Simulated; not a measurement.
**How many bands does the GW gap of CdF2 (fluorite (111) film, 1 layers) need?**

How do accuracy and time trade against each other in G0W0 on CdF2 (fluorite (111) film, 1 layers)?

Main program and level: unnamed code; G0W0 on LDA, plane waves, PAW.

## Step 1: Starting point

The cell holds 3 atoms: 2 F and 1 Cd. Cell: a = 3.810 Å, b = 3.810 Å, c = 26.100 Å, α = 90.0°, β = 90.0°, γ = 120.0°. It derives from CdF2. Vacuum lies along c.

The structure was relaxed with LDA (ions only). The runs that relaxed it are not among those shown. The default PAW set here is soft_2. Its files were made with PBE. The Coulomb interaction is cut off across the vacuum.

## Step 2: 160 empty bands, screening to 36 eV

G0W0 replaces the xc potential by the self-energy, built once from these orbitals. Only a window of levels is corrected, while the sums run over the empty bands that the input names.

input.yaml

```yaml
crystal:
  lattice:
    - [3.809891337, 0.0, 0.0]
    - [-1.9049456685, 3.2994626835, 0.0]
    - [0.0, 0.0, 26.1]
  atoms:
    - { symbol: F, position: [0.6666666667, 0.3333333333, 0.4722661405] }
    - { symbol: Cd, position: [0.0, 0.0, 0.5] }
    - { symbol: F, position: [0.3333333333, 0.6666666667, 0.5277338595] }
  periodic: [true, true, false]
kpoints:
  mp_grid: { grid: [6, 6, 1] }
hamiltonian:
  xc: lda
scf:
  occupations: { method: fixed }
gw:
  n_empty_bands: 160
  ecut_chi: 36
  qp_bands: [v2, c2]
  qp_kpoints: band_edges
  screening: { model: contour_deformation }
```

Command:

```sh
$ dft run input.yaml --threads 8 --pin off --max-ram 17510MiB --backend cpu --events-out ev --progress --plain --runs-dir out
```

Numbers of over 12 decimals in the logs are rounded to 6 here.

Output:

```text
Engine: dft, aarch64-unknown-linux-gnu
Pseudopotentials: kind: paw
Pseudopotential: F, paw, valence charge 7, recommended cutoff 420 eV (normal), F.paw
Pseudopotential: Cd, paw, valence charge 20, recommended cutoff 420 eV (normal), Cd.paw
Functional definition: SPW92
  exchange = slater_x
  correlation = pw_c
Crystal: 3 atoms, lattice volume = 328.093 Å³
Basis set: ecut = 420 eV, 6411 PW (Γ)
Bands: 21, of which v1, the nominal top of the filled ones, is band 17 counted from 1 (16 counted from 0)
Symmetry: 12 space group operations
Space group: P-3m1 (ITA 164), of the structure as read, at distance tolerance 6.9e-5 Å
k-points: 7 of 36
Non-local potential: F, projectors of the file, l = 0: 2, l = 1: 2, l = 2: 1
Non-local potential: Cd, projectors of the file, l = 0: 3, l = 1: 2, l = 2: 2, l = 3: 1
PAW form: soft (Blöchl's): semilocal exchange-correlation on the pseudo side does not see the compensation charge
PAW frozen core: F, regenerated for the run's functional, and the local potential with it (the file was generated under x = pbe(κ = 0.804, μ = 0.219515), c = pbe(β = 0.066725))
PAW frozen core: Cd, regenerated for the run's functional, and the local potential with it (the file was generated under x = pbe(κ = 0.804, μ = 0.219515), c = pbe(β = 0.066725))
PAW one-centre angular grid: F, 110 points (default); XC on 64 Gauss nodes
PAW one-centre angular grid: Cd, 590 points (default); XC on 64 Gauss nodes
Initial density: superposition of atomic densities (neutral atoms: chi_scale 0, normalization atom), corrected by the library's trained network
Initial wavefunctions: pseudopotential atomic-orbital guess
Functional: x = slater, c = lda
SCF iter   1: F=—  HF=-9705.446173 eV  |F-HF|=—  |Δ(HF+E_count)|=         —  Δρ=7.75e-3  dr2=1.47e-1  ethr=1.77e-3  ⟨swp⟩=6.3  Hψ=715  notcnv=0  defer=12
preconditioner: auto → none  [insulator: Δε(μ)=2.976 eV  Ē_g=13.441 eV  n_scr=14 (ndim 8)  ℏωp=10.5 eV  f_vac=0.841  ε∞_Penn≈1.6]
SCF iter   2: F=—  HF=-9705.416802 eV  |F-HF|=—  |Δ(HF+E_count)|=   2.94e-2  Δρ=5.09e-3  dr2=4.73e-2  ethr=4.33e-4  ⟨swp⟩=2.9  Hψ=341  notcnv=0  defer=14
SCF iter   3: F=—  HF=-9705.403603 eV  |F-HF|=—  |Δ(HF+E_count)|=   1.32e-2  Δρ=7.94e-4  dr2=1.25e-3  ethr=1.39e-4  ⟨swp⟩=2.9  Hψ=291  notcnv=0  defer=14
SCF iter   4: F=—  HF=-9705.403389 eV  |F-HF|=—  |Δ(HF+E_count)|=   2.13e-4  Δρ=3.19e-4  dr2=1.16e-4  ethr=3.67e-6  ⟨swp⟩=2.9  Hψ=304  notcnv=0  defer=14
SCF iter   5: F=—  HF=-9705.403516 eV  |F-HF|=—  |Δ(HF+E_count)|=   1.27e-4  Δρ=2.17e-5  dr2=7.42e-7  ethr=3.42e-7  ⟨swp⟩=3.7  Hψ=304  notcnv=0  defer=14
SCF iter   6: F=—  HF=-9705.403524 eV  |F-HF|=—  |Δ(HF+E_count)|=   8.11e-6  Δρ=8.86e-6  dr2=2.26e-7  ethr=2.94e-10  ⟨swp⟩=14.9  Hψ=840  notcnv=0
SCF iter   7: F=-9705.403525 eV  HF=-9705.403525 eV  |F-HF|=3.29e-9  |Δ(HF+E_count)|=   1.46e-7  Δρ=2.07e-6  dr2=1.26e-8  ethr=2.94e-10  ⟨swp⟩=7.3  Hψ=462  notcnv=0
SCF 1 converged in 7 iterations: F = -9705.403525 eV  dr2 = 1.26e-8
  greatest PAW one-centre occupation: 1.000 electrons in one spin orbital (limit 2), on the Cd atom at site 1 (counted from 0), in its partial waves of l = 0
NSCF: frozen V_eff on 7 k-points
G₀W₀ screening: q 1/7
[... further progress lines ...]
SCF converged after 7 iterations
Free energy (F): -9705.403525 eV
Harris-Foulkes:  -9705.403525 eV  (|F-HF|=3.29e-9)
Internal energy: -9705.403525 eV  (E = F + TS)
E sigma→0 (E₀):  -9705.403525 eV
Fermi energy:    -8.248629 eV
--- Per-component energies (eV) ---
  E_band       = -978.697876
  E_kinetic    = 911.201102
  E_local      = -52507.084120  (includes V_loc(G=0)·N_el)
  E_nonlocal   = 195.354685
  E_hartree    = 25760.064032
  E_xc         = -328.064867
  E_vxc        = -418.825770  (∫ρ·V_xc dr)
  E_paw        = -4324.724238  (= ΣΔE_a)
  E_vpaw       = -679.472271  (= ΣTr[D̂ρ^β])
  E_aug_tail   = 0.004055  (compensation charges beyond the density's cutoff)
  E_ewald      = 20586.852755
  E_core_change = 0.993072  (= ΣΔE_core)
  E_smearing   = -0.000000  (= −TS)
  E_closure    = -0.000000  (closes the sum)
  Σ components = -9705.403525   (vs F -9705.403525, Δ=0.00e0)
--- Band table (eV; the first three rows and the last of 7) ---
  k-point 0: bands = [... 13 lower, -9.3792, -9.2025, -8.5600, -8.5600, -5.0033, -1.5642 (-1.5642°), -0.0019, 0.2595]
  k-point 1: bands = [... 13 lower, -9.4032, -9.0678, -8.5951, -8.4601, -4.3046, -1.2499 (-1.2499°), 0.3556, 0.6382]
  k-point 2: bands = [... 13 lower, -9.9609, -8.8173, -8.7527, -8.3122, -2.8592, -0.4070 (-0.4070°), 1.1901, 1.7515]
  k-point 6: bands = [... 13 lower, -10.1298, -9.2935, -8.5334, -8.5334, -1.6812, 0.8055, 2.2569, 2.2569]
  ° read free of the cell's end (the report's vacuum.weakly_bound_levels)
--- G₀W₀: contour deformation, 6 samples at zero and on the imaginary axis and 3 off it, 36 q-points, 160 empty bands' worth ---
  eigenvalues of the whole cell's RPA ε∞ on this k-mesh (on a slab, of 1 + 4πα/V) = 1.0755, 1.2861, 1.2861; static W/v taken at q = 0 is 0.858016
  bands read: the sum over 177 bands ends inside a degenerate multiplet in 2 slots, whose members it reads at an even weight; the widest, k=0: bands 177 to 178 (counted from 1) at 1/2 each
  gw.qp_kpoints: band_edges: 7 of 7 stored k-points solved, in 1 pass; an edge of the gap read off the rows below is read off those points alone
  `?` marks the rows in doubt; gw_qp.tsv's column doubts and the gw_qp event give each row's grounds
    ik  band        ε_KS         Σx   Σc(E_QP)       V_xc       Z   E_QP_lin       E_QP  E_QP is
     0    16     -8.5600   -34.0371     4.8510   -27.0066  0.7792   -10.8713   -10.7395  root ?
     0    17     -8.5600   -34.0371     4.8510   -27.0066  0.7792   -10.8713   -10.7395  root ?
     0    18     -5.0033    -8.9826    -2.5339   -13.6100  0.8643    -2.8561    -2.9098  root
     0    19     -1.5642    -4.7380    -1.9112    -8.1756  0.8799    -0.0049    -0.0377  root
     1    16     -8.5951   -32.8157     5.0057   -25.6598  0.7696   -10.8808   -10.7452  root ?
     1    17     -8.4601   -33.4297     4.8433   -26.4448  0.7770   -10.7255   -10.6017  root ?
     1    18     -4.3046   -10.0169    -2.4996   -14.6598  0.8561    -2.0965    -2.1614  root
     1    19     -1.2499    -4.5524    -1.9829    -8.1035  0.8768     0.3425     0.3182  root
     2    16     -8.7527   -31.5321     5.3569   -24.0139  0.7540   -11.0730   -10.9138  root ?
     2    17     -8.3122   -33.1136     4.8250   -26.1658  0.7767   -10.5525   -10.4349  root ?
     2    18     -2.8592   -11.2196    -2.7290   -16.2705  0.8394    -0.4269    -0.5373  root ?
     2    19     -0.4070    -4.1678    -2.2767    -8.1370  0.8682     1.3274     1.2854  root
     3    16     -8.6993   -31.7377     5.4820   -24.0011  0.7527   -11.1338   -10.9539  root ?
     3    17     -8.2486   -33.1003     4.8164   -26.1616  0.7771   -10.4868   -10.3709  root ?
     3    18     -1.9365   -12.0977    -3.0409   -17.6733  0.8248     0.7480     0.5984  root ?
     3    19      0.2701    -4.0803    -2.7714    -8.7820  0.8535     2.2670     2.2004  root
     4    16     -8.7145   -32.0060     5.1082   -24.7930  0.7623   -10.9566   -10.8192  root ?
     4    17     -8.4481   -32.6312     4.9764   -25.4832  0.7709   -10.7550   -10.6197  root ?
     4    18     -3.2524   -10.9942    -2.6317   -15.8865  0.8441    -0.8950    -0.9917  root
     4    19     -0.6533    -4.2980    -2.1580    -8.0922  0.8723     1.0208     0.9829  root
     5    16     -8.6775   -31.6249     5.4457   -23.9440  0.7532   -11.0863   -10.9127  root ?
     5    17     -8.4087   -32.4131     5.0226   -25.2220  0.7688   -10.7124   -10.5772  root ?
     5    18     -2.0521   -11.8202    -2.9924   -17.3060  0.8272     0.5819     0.4415  root ?
     5    19      0.2925    -4.2333    -2.5720    -8.6360  0.8591     2.1905     2.1232  root
     6    16     -8.5334   -31.9018     5.3127   -24.3733  0.7586   -10.9072   -10.7492  root ?
     6    17     -8.5334   -31.9018     5.3127   -24.3733  0.7586   -10.9072   -10.7492  root ?
     6    18     -1.6812   -11.9597    -3.1786   -17.7119  0.8220     1.0701     0.8924  root ?
     6    19      0.8055    -4.5892    -2.8163    -9.3701  0.8386     2.8225     2.7701  root
```

Wall time 15 s (8 threads of Arm Neoverse V1, shared host); peak memory 1.4 GiB.

Numbers from this step:

- bands summed: 177
- plane waves in the screening matrix: 151
- q-points in the mesh: 36
- G0W0 gap on the mesh: 7.461 eV
- k of the valence top: 0, -0.5, 0
- k of the conduction bottom: 0, 0, 0
- starting gap on the mesh: 3.245 eV
- Z at the valence top: 0.7771
- Z at the conduction bottom: 0.8643
- least direct G0W0 gap on the computed points: 7.830 eV

The gap on the mesh goes from 3.25 eV to 7.46 eV, a correction of +4.22 eV. The program marks an edge row as in doubt. Between the two edge states, bare exchange in place of the xc potential would open the gap by 11.57 eV, and correlation takes back 7.35 eV.

## Step 3: 390 empty bands, screening to 65 eV

Another rung: the empty bands reach about as high as the screening cutoff, so the two stay in balance.

Changes to input.yaml since step 2:

```diff
@@ -16,5 +16,6 @@
   occupations: { method: fixed }
+  convergence: { dr2_threshold: 1.0e-10 }
 gw:
-  n_empty_bands: 160
-  ecut_chi: 36
+  n_empty_bands: 390
+  ecut_chi: 65.0
   qp_bands: [v2, c2]
```

Output:

```text
[...]
Crystal: 3 atoms, lattice volume = 328.093 Å³
Basis set: ecut = 420 eV, 6411 PW (Γ)
Bands: 21, of which v1, the nominal top of the filled ones, is band 17 counted from 1 (16 counted from 0)
[... 1 set-up line as in the run before ...]
[...]
k-points: 7 of 36
[...]
SCF iter   1: F=—  HF=-9705.446173 eV  |F-HF|=—  |Δ(HF+E_count)|=         —  Δρ=7.75e-3  dr2=1.47e-1  ethr=1.77e-3  ⟨swp⟩=6.3  Hψ=715  notcnv=0  defer=12
[...]
SCF iter   8: F=-9705.403525 eV  HF=-9705.403525 eV  |F-HF|=1.04e-10  |Δ(HF+E_count)|=   8.49e-9  Δρ=1.47e-7  dr2=8.37e-11  ethr=1.00e-12  ⟨swp⟩=13.7  Hψ=982  notcnv=0
SCF 1 converged in 8 iterations: F = -9705.403525 eV  dr2 = 8.37e-11
[...]
NSCF: frozen V_eff on 7 k-points
G₀W₀ screening: q 1/7
[... further progress lines ...]
SCF converged after 8 iterations
Free energy (F): -9705.403525 eV
[...]
Internal energy: -9705.403525 eV  (E = F + TS)
E sigma→0 (E₀):  -9705.403525 eV
Fermi energy:    -8.248549 eV
[...]
--- Band table (eV; the first three rows and the last of 7) ---
  k-point 0: bands = [... 13 lower, -9.3791, -9.2025, -8.5599, -8.5599, -5.0033, -1.5644 (-1.5644°), -0.0039, 0.2582]
  k-point 1: bands = [... 13 lower, -9.4031, -9.0677, -8.5950, -8.4601, -4.3046, -1.2501 (-1.2501°), 0.3536, 0.6369]
  k-point 2: bands = [... 13 lower, -9.9608, -8.8172, -8.7526, -8.3121, -2.8591, -0.4072 (-0.4072°), 1.1889, 1.7500]
  k-point 6: bands = [... 13 lower, -10.1297, -9.2934, -8.5333, -8.5333, -1.6811, 0.8054, 2.2569, 2.2569]
  ° read free of the cell's end (the report's vacuum.weakly_bound_levels)
[...]
0    16     -8.5599   -34.0370     5.2003   -27.0065  0.7660   -10.4739   -10.3901  root
     0    17     -8.5599   -34.0370     5.2003   -27.0065  0.7660   -10.4739   -10.3901  root
     0    18     -5.0033    -8.9825    -2.7256   -13.6099  0.8604    -3.0599    -3.1015  root
     0    19     -1.5644    -4.7367    -1.9454    -8.1736  0.8775    -0.0429    -0.0729  root
     1    16     -8.5950   -32.8156     5.3667   -25.6597  0.7564   -10.4683   -10.3841  root
     1    17     -8.4601   -33.4297     5.2088   -26.4448  0.7633   -10.3130   -10.2362  root
     1    18     -4.3046   -10.0169    -2.6587   -14.6597  0.8509    -2.2681    -2.3204  root
     1    19     -1.2501    -4.5512    -2.0354    -8.1017  0.8746     0.2919     0.2650  root
[...]
3    16     -8.6992   -31.7376     5.8581   -24.0011  0.7412   -10.6877   -10.5776  root ?
[...]
3    18     -1.9364   -12.0976    -3.2013   -17.6733  0.8170     0.5625     0.4379  root ?
[...]
5    16     -8.6774   -31.6248     5.8241   -23.9439  0.7415   -10.6399   -10.5342  root ?
[...]
5    18     -2.0520   -11.8202    -3.1514   -17.3060  0.8197     0.4022     0.2824  root ?
     5    19      0.2924    -4.2329    -2.6936    -8.6353  0.8581     2.0596     2.0011  root
     6    16     -8.5333   -31.9017     5.7005   -24.3732  0.7460   -10.4567   -10.3613  root
     6    17     -8.5333   -31.9017     5.7005   -24.3732  0.7460   -10.4567   -10.3613  root
     6    18     -1.6811   -11.9597    -3.3481   -17.7119  0.8142     0.8686     0.7229  root ?
     6    19      0.8054    -4.5891    -2.9629    -9.3699  0.8357     2.6691     2.6233  root
```

Run time: 63 s. Hardware: 8 threads; peak memory 3.4 GiB; 7.8 min of CPU time.

Numbers from this step:

```
bands summed                                 : 407
plane waves in the screening matrix          : 425
q-points in the mesh                         : 36
G0W0 gap on the mesh                         : 6.880 eV
k of the valence top                         : 0, -0.5, 0
k of the conduction bottom                   : 0, 0, 0
starting gap on the mesh                     : 3.245 eV
Z at the valence top                         : 0.7628
Z at the conduction bottom                   : 0.8604
least direct G0W0 gap on the computed points : 7.289 eV
```

Against the run with 6×6×1 mesh, 160 empty bands, screening to 36 eV, the gap moves by −0.58 eV.

## Step 4: Convergence and cost

Times are wall times on 8 threads of Arm Neoverse V1, shared host, good to a factor of about two.

```csv
mesh,files,frequency,bands summed,cutoff (eV),start (eV),G0W0 (eV),time,host memory (GiB)
6×6×1,default PAW,contour deformation,177,36,3.245,7.461,15 s,1.4
6×6×1,default PAW,contour deformation,407,65,3.245,6.880,63 s,3.4
```

How the two edges are built up, in eV (the quasiparticle level is the starting level plus Σx plus Σc less Vxc):

| run | edge | start | Σx | Σc | Vxc | Z | QP |
| --- | --- | --- | --- | --- | --- | --- | --- |
| 177 bands | valence top | -8.25 | -33.10 | 4.82 | -26.16 | 0.78 | -10.37 |
| 177 bands | conduction bottom | -5.00 | -8.98 | -2.53 | -13.61 | 0.86 | -2.91 |
| 407 bands | valence top | -8.25 | -33.10 | 5.21 | -26.16 | 0.76 | -9.98 |
| 407 bands | conduction bottom | -5.00 | -8.98 | -2.73 | -13.61 | 0.86 | -3.10 |

## Step 5: Summary of results

| Item | Value |
| --- | --- |
| 177 bands, 36 eV | 7.461 eV |
| 407 bands, 65 eV | 6.880 eV |
| mesh and start | 6×6×1, LDA |

What this shows: From 177 to 407 bands the gap moves by −0.58 eV while the time grows 4.3-fold. Σc changes by +0.39 eV at the valence top and −0.19 eV at the conduction bottom, so the valence edge carries most of the change. In a film the band edges may be surface states, so its gap need not approach the bulk's. At these cutoffs the gaps of films stand short of the band limit, often by tenths of an eV, while the trend with thickness is less touched. The mesh in the plane is coarse for a sheet; gap and any exciton binding can still move on denser ones. A d shell, filled or nearly so, lies near the gap. One-shot GW converges very slowly in bands there, not always from below, and on a semilocal start the gap tends to come out low; starts rich in exact exchange can overshoot instead. The many-body steps are scalar-relativistic: spin-orbit coupling is not in them.

[Paths, hosts, dates, memory and timing lines, banners, echoed tables and standing remarks are left out of the program output.]

[Logs are printed without paths, hosts, clocks, repeated set-up lines and the standing remarks that a program may print on its own settings, such as how far it seeks lower states.]

[Runs of the session that timed out or met a known fault of the program may be left out.]

[Cells called generated may have been cut or substituted from an entry of the Crystallography Open Database or the Materials Project.]

[Hosts, paths, dates, database ids (printed as entryN), source tags and the programs' standing remarks are cut or masked in the printed files.]
